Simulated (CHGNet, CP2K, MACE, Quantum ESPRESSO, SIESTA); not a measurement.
# Counterpoise by hand: MoS2 on Mo(110) (39 atoms), CP2K double zeta, PBE+D3(BJ)

The cell holds 39 atoms (29 Mo and 10 S). Recipe: 1 layer(s) of MoS2 at its own lattice constant on a slab of Mo(110) strained in the plane by up to 2.7 % to a common cell of 44 Å^2; gaps of 2.35 Å as starting values, 15 Å of vacuum, lowest layers held; not relaxed, displaced by a Gaussian of 0.01 Å. Lattice constants are starting values near those of PBE.

Calculated with CP2K 2026.2: PBE+D3(BJ); DZVP-UZH, GTH-PBE potentials, 600 Ry; k-points 2×1×1. All runs use one cell and frozen positions; the face is 43.79 Å².

```
                                              run  free energy (eV)
                                       whole cell        -56314.730
                                 lower part alone        -44285.557
                                 upper part alone        -12023.722
lower part, with the upper part's basis functions        -44285.795
upper part, with the lower part's basis functions        -12023.824
```

Task: Find the interaction energy per area with and without counterpoise, and the basis set superposition error of each part.

Worked:

Uncorrected: -56314.730 − (-44285.557) − (-12023.722) = -5.451 eV, or -124.5 meV/Å².

The added functions change the lower part by -44285.795 − (-44285.557) = -0.238 eV and the upper part by -12023.824 − (-12023.722) = -0.102 eV, both downwards, as a larger basis should.

Counterpoise: -56314.730 − (-44285.795) − (-12023.824) = -5.111 eV, or -116.7 meV/Å².

A plane-wave run of the same three cells (Quantum ESPRESSO, PBE+D3(BJ); plane waves, SSSP efficiency, 45/360 Ry; k-points 2×1×1), whose basis doesn't follow the atoms, gives -5.647 eV, or -129.0 meV/Å². The uncorrected value lies 4.5 meV/Å² from it and the corrected one 12.2, on the same side.

Limits: the two programs also differ in potentials, and the geometry isn't a DFT minimum.

Wall times in the study that this comes from, which may hold more runs than are used here (PBE+D3(BJ), k-mesh 2×1×1), on shared hosts:

| program | run | formula | atoms | basis | hardware | runs | wall time |
| --- | --- | --- | --- | --- | --- | --- | --- |
| Quantum ESPRESSO's pw.x | SCF | Mo29S10 | 39 | – | 4 MPI ranks of Arm Neoverse V1 | 1 | 15 min |
| Quantum ESPRESSO's pw.x | SCF | Mo | 24 | – | 4 MPI ranks of Arm Neoverse V1 | 1 | 6.6 min |
| Quantum ESPRESSO's pw.x | SCF | MoS2 | 15 | – | 4 MPI ranks of Arm Neoverse V1 | 1 | 2.7 min |

[Logs are printed without paths, hosts, clocks, repeated set-up lines and the standing remarks that a program may print on its own settings, such as how far it seeks lower states.]

[Hosts, paths, dates, database ids (printed as entryN), source tags and the programs' standing remarks are cut or masked in the printed files.]

[This study's Quantum ESPRESSO runs used version 7.5.]
